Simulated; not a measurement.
**Levels of theory for the phonons of SrBe2In2 (built on the sites of a database entry of SrMg2Bi2)**

Aim: how much do the phonons of SrBe2In2 (built on the sites of a database entry of SrMg2Bi2) hang on the functional and the potentials, and what does each cost?

Calculated with an electronic-structure code; DFT PBEsol, scalar-relativistic, plane waves, PAW, in the first sound run; inputs show where later runs differ.

The structure was built from a prototype and need not be the compound's stable phase.

## (1) The starting structure

The structure is trigonal, space group P-3m1 (No. 164). Conventional cell: a = 4.496 Å, b = 4.496 Å, c = 7.431 Å, α = 90.00°, β = 90.00°, γ = 120.00°. Sr has 6 In at 3.21 Å nearest. Nearest to Be lie 4 In at 2.75 to 2.76 Å. In has 4 Be at 2.75 to 2.76 Å and 3 Sr at 3.21 Å nearest. Farther neighbours are not listed.

## (2) Coarse relaxation

The start is far from rest, so a relaxation with loose tolerances brings it close first.

File input.yaml:

```yaml
crystal:
  lattice:
    - [4.49591, 0.0, 0.0]
    - [-2.24795, 3.89357, 0.0]
    - [0.0, 0.0, 7.43115]
  atoms:
    - { symbol: Sr, position: [0.0, 0.0, 0.0] }
    - { symbol: Be, position: [0.66666667, 0.33333333, 0.37504416] }
    - { symbol: Be, position: [0.33333333, 0.66666667, 0.62495584] }
    - { symbol: In, position: [0.66666667, 0.33333333, 0.74673486] }
    - { symbol: In, position: [0.33333333, 0.66666667, 0.25326514] }
kpoints:
  mp_grid: { grid: [6, 6, 4] }
hamiltonian:
  xc: pbesol
scf:
  occupations: { method: gaussian, width: 0.1 }
output:
  forces: true
  stress: true
  eigenvalues: true
relax:
  adjacent_minimum: "off"
  f_tol: 0.05
  max_steps: 80
  cell: { stress_tol: 0.5 }
```

Command:

```
> dft run input.yaml --threads 4 --pin off --max-ram 14336MiB --backend cpu --events-out ev --progress --plain --runs-dir out
```

Numbers of over 12 decimals in the logs are rounded to 6 here.

What it wrote:

```text
The last accepted step is kept in <dir> (removed where the run ends without a failure and the disk answers)
Engine: dft, aarch64-unknown-linux-gnu
Pseudopotentials: kind: paw
Pseudopotential: Sr, paw, valence charge 10, recommended cutoff 420 eV (normal), Sr.paw
Pseudopotential: Be, paw, valence charge 2, recommended cutoff 420 eV (normal), Be.paw
[...]
- [4.275774, -2.7454063884568844e-6, 1.044398901945823e-17]
    - [-2.137885, 3.702930, -1.044398335095371e-17]
    - [1.7262543708887214e-17, -9.966538217164392e-18, 7.256381]
  atoms:
    - { symbol: Sr, position: [0, 0, 0.0] }
    - { symbol: Be, position: [0.666667, 0.333333, 0.299088] }
    - { symbol: Be, position: [0.333333, 0.666667, 0.700912] }
    - { symbol: In, position: [0.666667, 0.333333, 0.654905] }
    - { symbol: In, position: [0.333333, 0.666667, 0.345095] }
[key lines of the parts left out:]
SCF converged after 5 iterations
Free energy (F): -14722.729214 eV
Fermi energy:    7.584688 eV
P = ⅓ Tr σ = 0.0042 GPa (0.042 kbar)
```

It took 12 s on 4 threads of Arm Neoverse V1, shared host; peak memory 0.48 GiB; 45 s of CPU time.

The steps of the relaxation:

| step | energy less that of the first step (eV) | largest force component (eV/Å) | pressure (GPa) | volume (Å³) |
| --- | --- | --- | --- | --- |
| 1 | 0.0000 | 1.7258 | -3.66 | 130.08 |
| 2 | -0.6259 | 0.8819 | -2.51 | 124.77 |
| 3 | -0.9731 | 0.5562 | 0.28 | 117.13 |
| 4 | -1.1827 | 0.4071 | 0.31 | 116.17 |
| 5 | -1.3370 | 0.1685 | -0.24 | 116.22 |
| 6 | -1.3497 | 0.2120 | -0.13 | 114.48 |
| 7 | -1.3680 | 0.0135 | 0.01 | 114.89 |
| 8* | -1.3665 | 0.0137 | 0.00 | 114.89 |

Relaxation steps marked * repeat the geometry before them on a plane-wave basis chosen anew for their cell, so energy and pressure can jump there.

Forces are held to the 12 operations that the run works with; a distortion that breaks them can't arise in this run.

| conventional cell, symmetrised | before | after | change |
| --- | --- | --- | --- |
| a (Å) | 4.496 | 4.276 | -4.9 % |
| b (Å) | 4.496 | 4.276 | -4.9 % |
| c (Å) | 7.431 | 7.256 | -2.4 % |
| volume (Å³/atom) | 26.02 | 22.98 | -11.7 % |

The atoms that moved most (Å, as changes of fractional coordinates times the final cell):

| atom | dx | dy | dz | length |
| --- | --- | --- | --- | --- |
| In4 | 0.000 | 0.000 | -0.666 | 0.666 |
| In5 | 0.000 | 0.000 | 0.666 | 0.666 |
| Be2 | 0.000 | 0.000 | -0.551 | 0.551 |
| Be3 | 0.000 | 0.000 | 0.551 | 0.551 |

The relaxed structure:

```xyz
5
Lattice="4.2758 0.0000 0.0000 -2.1379 3.7029 0.0000 0.0000 0.0000 7.2564" Properties=species:S:1:pos:R:3 pbc="T T T"
Sr    0.0000    0.0000    0.0000
Be    2.1379    1.2343    2.1703
Be    0.0000    2.4686    5.0861
In    2.1379    1.2343    4.7522
In    0.0000    2.4686    2.5041
```

Numbers from this step:

```yaml
pressure: 0.004234 GPa
volume_per_atom: 22.98 Å³
gap_on_the_k_mesh: 0 eV
```

In this step the volume went from 26.02 to 22.98 Å³/atom.

## (3) Relaxation

The cell and atoms are relaxed, since residual forces and stress would shift the frequencies.

File input.yaml:

```yaml
crystal:
  lattice:
    - [4.2757740287, -2.7454e-06, 0.0]
    - [-2.1378846368, 3.7029303024, 0.0]
    - [0.0, 0.0, 7.2563807795]
  atoms:
    - { symbol: Sr, position: [0.0, 0.0, 0.0] }
    - { symbol: Be, position: [0.6666666667, 0.3333333333, 0.2990878669] }
    - { symbol: Be, position: [0.3333333333, 0.6666666667, 0.7009121331] }
    - { symbol: In, position: [0.6666666667, 0.3333333333, 0.6549051545] }
    - { symbol: In, position: [0.3333333333, 0.6666666667, 0.3450948455] }
kpoints:
  mp_grid: { grid: [9, 9, 6] }
hamiltonian:
  xc: pbesol
scf:
  occupations: { method: gaussian, width: 0.1 }
output:
  forces: true
  stress: true
  eigenvalues: true
  write_density: true
  write_potential: true
  elf: true
  volumetric_format: npy
relax:
  adjacent_minimum: "off"
  f_tol: 0.005
  max_steps: 80
  cell: { stress_tol: 0.05 }
```

What it wrote:

```text
[...]
Crystal: 5 atoms, lattice volume = 114.889 Å³
Basis set: ecut = 420 eV, 2239 PW (Γ), exchange–correlation on 60×60×100 points (8 copies of the dense FFT grid, shifted against one another)
Bands: 25, of which v1, the nominal top of the filled ones, is band 20 counted from 1 (19 counted from 0)
Symmetry: 12 space group operations
[...]
k-points: 62 of 486
[...]
SCF iter   1: F=—  HF=-14722.738709 eV  |F-HF|=—  |Δ(HF+E_count)|=         —  Δρ=3.87e-3  dr2=5.02e-2  ethr=1.77e-3  ⟨swp⟩=10.0  Hψ=9724  notcnv=0
[...]
SCF iter   7: F=-14722.725287 eV  HF=-14722.725287 eV  |F-HF|=2.58e-9  |Δ(HF+E_count)|=   2.81e-7  Δρ=5.41e-6  dr2=5.10e-8  ethr=2.50e-10  ⟨swp⟩=14.3  Hψ=13139  notcnv=0
SCF 1 converged in 7 iterations: F = -14722.725287 eV  dr2 = 5.10e-8
[...]
relax step   1: F+E_penalty+E_count = -14722.72528724 eV  Δ(F+E_penalty+E_count) = +0.000e0 eV  max|allowed force component| = 2.579e-1 eV/Å  Δτ_max = 0.0000 Å  P = -0.045 GPa  Ω = 114.889 Å³  (7 SCF iters, dr2 threshold 1.00e-7 eV, accepted)
Crystal: 5 atoms, lattice volume = 114.374 Å³
Basis set: ecut = 420 eV, 2237 PW (Γ), exchange–correlation on 60×60×100 points (8 copies of the dense FFT grid, shifted against one another)
[...]
SCF iter   6: F=-14722.722231 eV  HF=-14722.722231 eV  |F-HF|=1.16e-7  |Δ(HF+E_count)|=   4.89e-8  Δρ=1.36e-5  dr2=2.53e-7  ethr=1.25e-9  ⟨swp⟩=13.0  Hψ=13981  notcnv=0
SCF 2 converged in 6 iterations: F = -14722.722231 eV  dr2 = 2.53e-7
  Residual-converged pass: ⟨swp⟩=1.0  Hψ=1799  notcnv=0  max |occ|·‖R‖ = 7.1e-9 eV (tolerance 1.0e-8 eV)  dr2=2.53e-7  dr2_onsite=5.83e-8  max |Δocc| = 5.9e-10
relax step   2: F+E_penalty+E_count = -14722.72223125 eV  Δ(F+E_penalty+E_count) = +3.056e-3 eV  max|allowed force component| = 3.755e-1 eV/Å  Δτ_max = 0.0575 Å  P = +0.524 GPa  Ω = 114.374 Å³  energy of the carried Pulay correction = +6.582e-5 eV  (6 SCF iters, dr2 threshold 5.00e-7 eV, rejected (line search))
Crystal: 5 atoms, lattice volume = 114.897 Å³
[...]
SCF iter   9: F=-14722.745513 eV  HF=-14722.745513 eV  |F-HF|=1.82e-12  |Δ(HF+E_count)|=  3.46e-11  Δρ=1.54e-7  dr2=2.76e-11  ethr=1.00e-12  ⟨swp⟩=5.5  Hψ=9091  notcnv=0
the search or the solves at the SCF's close seem to have found levels that the self-consistency loop had missed (the run counts 1). By its estimate they hold under 1e-12 electrons; where the run keeps them, the occupations were computed again with them
SCF 3 converged in 9 iterations: F = -14722.745513 eV  dr2 = 2.76e-11
relax step   3: F+E_penalty+E_count = -14722.74551311 eV  Δ(F+E_penalty+E_count) = -2.023e-2 eV  max|allowed force component| = 4.569e-2 eV/Å  Δτ_max = 0.0197 Å  P = +0.006 GPa  Ω = 114.897 Å³  energy of the carried Pulay correction = -9.821e-7 eV  (9 SCF iters, accepted)
[...]
relax step   4: F+E_penalty+E_count = -14722.74624289 eV  Δ(F+E_penalty+E_count) = -7.298e-4 eV  max|allowed force component| = 4.984e-3 eV/Å  Δτ_max = 0.0036 Å  P = +0.029 GPa  Ω = 114.864 Å³  energy of the carried Pulay correction = +3.266e-6 eV  (5 SCF iters, dr2 threshold 3.63e-7 eV, accepted)
[...]
relax step   5: F+E_penalty+E_count = -14722.74624741 eV  Δ(F+E_penalty+E_count) = -4.519e-6 eV  max|allowed force component| = 1.109e-3 eV/Å  Δτ_max = 0.0002 Å  P = +0.003 GPa  Ω = 114.923 Å³  energy of the carried Pulay correction = -4.331e-6 eV  (5 SCF iters, dr2 threshold 1.02e-8 eV, accepted)
Basis set: ecut = 420 eV, 2237 PW (Γ), exchange–correlation on 60×60×96 points (8 copies of the dense FFT grid, shifted against one another)
[...]
SCF iter   5: F=-14722.746255 eV  HF=-14722.746255 eV  |F-HF|=3.64e-12  |Δ(HF+E_count)|=  3.64e-12  Δρ=9.55e-8  dr2=1.43e-11  ethr=1.00e-12  ⟨swp⟩=8.0  Hψ=8610  notcnv=0
SCF 6 converged in 5 iterations: F = -14722.746255 eV  dr2 = 1.43e-11
relax step   6: F+E_penalty+E_count = -14722.74625548 eV  Δ(F+E_penalty+E_count) = -8.067e-6 eV  max|allowed force component| = 1.102e-3 eV/Å  Δτ_max = 0.0000 Å  P = +0.003 GPa  Ω = 114.923 Å³  stress off target by 3.02e-3 GPa  SCF on the basis re-selected at this cell (its energy is not comparable with the rows above)  (5 SCF iters)
basis re-selected at this cell: Δ(F+E_penalty+E_count) = -8.067e-6 eV, ΔP = +0.000 GPa vs the last step (what re-selecting the basis moved, of the pressure what is left beyond the Pulay correction that the steps carried, after the strain that the cell walked since its last selection, with what the two solves' SCF thresholds leave and, on support functions, any second-order correction that the steps lacked; it is no measure of the basis error at this ecutwfc). The dense FFT grid was sized anew with the basis: this SCF ran on 30×30×48 points, the steps before it on 30×30×50, so part of this shift can come from that change (see relax.cell in the input reference). [rest of the remark cut]
SCF converged after 5 iterations
Free energy (F): -14722.746255 eV
[...]
Internal energy: -14722.738338 eV  (E = F + TS)
E sigma→0 (E₀):  -14722.742297 eV
Entropy (-TS):   -0.007917 eV (-1.583 meV/atom)
Fermi energy:    7.596259 eV
[...]
--- Forces (eV/Å), atoms counted from 1 ---
  atom   1  Sr    -0.00000000     0.00000000     0.00000000
  atom   2  Be     0.00000000    -0.00000000    -0.00110183
  atom   3  Be    -0.00000000     0.00000000     0.00110183
  atom   4  In     0.00000000    -0.00000000    -0.00024081
  atom   5  In    -0.00000000     0.00000000     0.00024081
  max |Σ_I F_I| component: 3.70e-17 eV/Å
--- Stress (GPa, compression-positive) ---
        0.003023       0.000000      -0.000000
        0.000000       0.003023       0.000000
       -0.000000       0.000000       0.002197
  P = ⅓ Tr σ = 0.0027 GPa (0.027 kbar)
--- Band table (eV; the first three rows and the last of 62) ---
  k-point 0: bands = [... 16 lower, 4.2761, 7.9840, 7.9840, 9.8765, 9.9956, 10.2405, 10.2405, 10.9861, ... 1 higher]
  k-point 1: bands = [... 16 lower, 4.7346, 8.0528, 8.0528, 9.4114, 9.8834, 9.9011, 9.9011, 10.8750, ... 1 higher]
  k-point 2: bands = [... 16 lower, 5.6565, 8.2375, 8.2375, 8.3512, 9.3925, 9.3925, 9.8976, 10.6642, ... 1 higher]
  k-point 61: bands = [... 16 lower, 4.7950, 4.7950, 4.9204, 6.3284, 7.9177, 7.9177, 10.3600, 10.3600, ... 1 higher]
--- Relaxed structure (5 steps of the walk, 4 accepted, 1 SCFs on fresh bases) ---
[...]
cell:  # Å, volume = 114.9235 Å³
    - [4.304428, -2.7637773142367247e-6, -2.5800103198167483e-18]
    - [-2.152212, 3.727746, 1.7200064548024692e-18]
    - [-4.3785136577774255e-18, 8.426474288012922e-19, 7.162213]
  atoms:
    - { symbol: Sr, position: [0, 0, 0] }
    - { symbol: Be, position: [0.666667, 0.333333, 0.299919] }
    - { symbol: Be, position: [0.333333, 0.666667, 0.700081] }
    - { symbol: In, position: [0.666667, 0.333333, 0.651730] }
    - { symbol: In, position: [0.333333, 0.666667, 0.348270] }
```

Wall time 19 s (4 threads); peak memory 0.54 GiB; 75 s of CPU time.

Relaxation path:

| step | energy less that of the first step (eV) | largest force component (eV/Å) | pressure (GPa) | volume (Å³) |
| --- | --- | --- | --- | --- |
| 1 | 0.0000 | 0.2579 | -0.04 | 114.89 |
| 2 | 0.0031 | 0.3755 | 0.52 | 114.37 |
| 3 | -0.0202 | 0.0457 | 0.01 | 114.90 |
| 4 | -0.0210 | 0.0050 | 0.03 | 114.86 |
| 5 | -0.0210 | 0.0011 | 0.00 | 114.92 |
| 6* | -0.0210 | 0.0011 | 0.00 | 114.92 |

Relaxation steps marked * repeat the geometry before them on a plane-wave basis chosen anew for their cell, so energy and pressure can jump there. Relaxation step 2 was tried and not accepted.

Forces are held to the 12 operations that the run works with; a distortion that breaks them can't arise in this run.

| conventional cell, symmetrised | before | after | change |
| --- | --- | --- | --- |
| a (Å) | 4.276 | 4.304 | +0.7 % |
| b (Å) | 4.276 | 4.304 | +0.7 % |
| c (Å) | 7.256 | 7.162 | -1.3 % |
| volume (Å³/atom) | 22.98 | 22.98 | +0.0 % |

The atoms that moved most (Å, as changes of fractional coordinates times the final cell):

| atom | dx | dy | dz | length |
| --- | --- | --- | --- | --- |
| In5 | 0.000 | 0.000 | 0.023 | 0.023 |
| In4 | 0.000 | 0.000 | -0.023 | 0.023 |
| Be2 | 0.000 | 0.000 | 0.006 | 0.006 |
| Be3 | 0.000 | 0.000 | -0.006 | 0.006 |

The relaxed structure:

```cif
data_structure
_symmetry_space_group_name_H-M 'P 1'
_symmetry_Int_Tables_number 1
_cell_length_a 4.3044
_cell_length_b 4.3044
_cell_length_c 7.1622
_cell_angle_alpha 90.000
_cell_angle_beta 90.000
_cell_angle_gamma 120.000
_cell_volume 114.92
loop_
_atom_site_label
_atom_site_type_symbol
_atom_site_fract_x
_atom_site_fract_y
_atom_site_fract_z
_atom_site_occupancy
Sr1 Sr 0.00000 0.00000 0.00000 1
Be2 Be 0.66667 0.33333 0.29992 1
Be3 Be 0.33333 0.66667 0.70008 1
In4 In 0.66667 0.33333 0.65173 1
In5 In 0.33333 0.66667 0.34827 1
```

This step gave:

- pressure: 0.002748 GPa

Electrostatic potential energy in the ac plane at fractional y = 0.333, with atoms of Be and In within 0.2 Å of it. With pseudopotentials it is smooth inside the atoms' cores, unlike the true potential.

Ten even steps from '0' (-35 eV) to '9' (10 eV), each cell a mean:
```
88888999999999
98889999999999
99999999999999
99999999999999
99999998767899
99999985322479
99999972000268
99999861000048
99999862000158
99999984101379
99999997545789
99999999888899
99999999888999
99999998767899
99889997312689
99899985100489
99999986201589
99999998534799
99999999888999
99999999999999
99899999999999
98888999999999
88888999999999
```
Columns run along a (4.3 Å; values clipped at the 3rd and 97th percentile), rows up along c (7.2 Å). Atoms in or near the plane, at fractional coordinates: Be at (0.67, 0.30), In at (0.67, 0.65).

ELF in the ac plane at fractional y = 0.333, with atoms of Be and In within 0.2 Å of it. It is the smooth field of the valence electrons, not physical close to the nuclei.

Ten even steps from '_' (0.00) to '@' (0.72), each cell a mean:
```
..::::::..____..::::::..____
..............::--------::..
::........::==++++++++++==--
==------==++**++++====++++++
##******####++==------==++**
##########**==----::----==++
####**####++----..____::--==
****++****==--::______..--==
++++==++++==--::______::----
============----::..::------
==------====--------------==
==------====++==========++==
==------==++****########**++
==------==++####**++**####**
++==----==**##**::__..==####
++==--==++##%%++______--%%%%
**++==++**%%@@**..____==@@%%
##++==++**%%@@%%++::==##@@@@
++==----++##@@@@@@%%%%@@@@%%
::......::==##@@@@@@@@@@##++
............--**%%%%%%##==::
__..::....__..--==++++--..__
..::--::..____..::--::..____
```
Columns run along a (4.3 Å), rows up along c (7.2 Å). Atoms in or near the plane, at fractional coordinates: Be at (0.67, 0.30), In at (0.67, 0.65).

Valence density in the ac plane at fractional y = 0.333, with atoms of Be and In within 0.2 Å of it. It is the smooth field of the valence electrons, not physical close to the nuclei.

Ten steps, logarithmic in the rise over the least value, from '_' (0 e/Å³) to '@' (11 e/Å³), each cell a mean:
```
__......____________________
____....____________________
____________________________
____________..............__
..______......::------::....
............::==++****==--..
..........::--++##%%%%**==::
..........::--**@@@@@@##==::
....____..::--**%%@@@@##==::
..______....::==**####++--..
__________....--======--::..
__________....::::::::::....
................::::::......
..................::::......
............................
..................__........
..................__........
............................
__________..................
________________........____
____________________________
__......____________________
__......____________________
```
Columns run along a (4.3 Å), rows up along c (7.2 Å). Atoms in or near the plane, at fractional coordinates: Be at (0.67, 0.30), In at (0.67, 0.65).

In this step the volume went from 22.98 to 22.98 Å³/atom.

## (4) Tight relaxation

Phonons need a cell at rest on their own settings, so the relaxation is repeated with tight tolerances on forces and stress on the k mesh and occupations of the first response run.

File input.yaml:

```yaml
crystal:
  lattice:
    - [4.3044281648, -2.7638e-06, 0.0]
    - [-2.1522116889, 3.7277455214, 0.0]
    - [0.0, 0.0, 7.1622128233]
  atoms:
    - { symbol: Sr, position: [0.0, 0.0, 0.0] }
    - { symbol: Be, position: [0.6666666667, 0.3333333333, 0.2999192741] }
    - { symbol: Be, position: [0.3333333333, 0.6666666667, 0.7000807259] }
    - { symbol: In, position: [0.6666666667, 0.3333333333, 0.6517300651] }
    - { symbol: In, position: [0.3333333333, 0.6666666667, 0.3482699349] }
kpoints:
  mp_grid: { grid: [9, 9, 6] }
hamiltonian:
  xc: pbesol
scf:
  occupations: { method: methfessel_paxton, width: 0.2 }
output:
  forces: true
  stress: true
  eigenvalues: true
relax:
  adjacent_minimum: "off"
  f_tol: 0.001
  max_steps: 60
  cell: { stress_tol: 0.01 }
```

What it wrote:

```text
[...]
Crystal: 5 atoms, lattice volume = 114.923 Å³
Basis set: ecut = 420 eV, 2237 PW (Γ), exchange–correlation on 60×60×96 points (8 copies of the dense FFT grid, shifted against one another)
Bands: 25, of which v1, the nominal top of the filled ones, is band 20 counted from 1 (19 counted from 0)
Symmetry: 12 space group operations
[...]
k-points: 62 of 486
[...]
cell:  # Å, volume = 114.9147 Å³
    - [4.304166, -2.7636196305319845e-6, 0]
    - [-2.152081, 3.727519, 0]
    - [0, 0, 7.162538]
  atoms:
    - { symbol: Sr, position: [0, 0, 0] }
    - { symbol: Be, position: [0.666667, 0.333333, 0.299929] }
    - { symbol: Be, position: [0.333333, 0.666667, 0.700071] }
    - { symbol: In, position: [0.666667, 0.333333, 0.651547] }
    - { symbol: In, position: [0.333333, 0.666667, 0.348453] }
[key lines of the parts left out:]
SCF converged after 10 iterations
Free energy (F): -14722.739967 eV
Fermi energy:    7.595902 eV
P = ⅓ Tr σ = 0.0012 GPa (0.012 kbar)
```

Elapsed: 12 s, on 4 threads; peak memory 0.53 GiB.

Little changed from the start: no atom moved by 0.005 Å and no cell edge by 0.1 %.

Numbers from this step:

```yaml
pressure: 0.001189 GPa
```

The largest force component left is 0.25 meV/Å and the pressure is 0.001 GPa, within the tolerances set. The cell now holds 22.98 Å³/atom.

[end of part 1 of 3]

[Logs are printed without paths, hosts, clocks, repeated set-up lines and the standing remarks that a program may print on its own settings, such as how far it seeks lower states.]

[Hosts, paths, dates, database ids (printed as entryN), source tags and the programs' standing remarks are cut or masked in the printed files.]
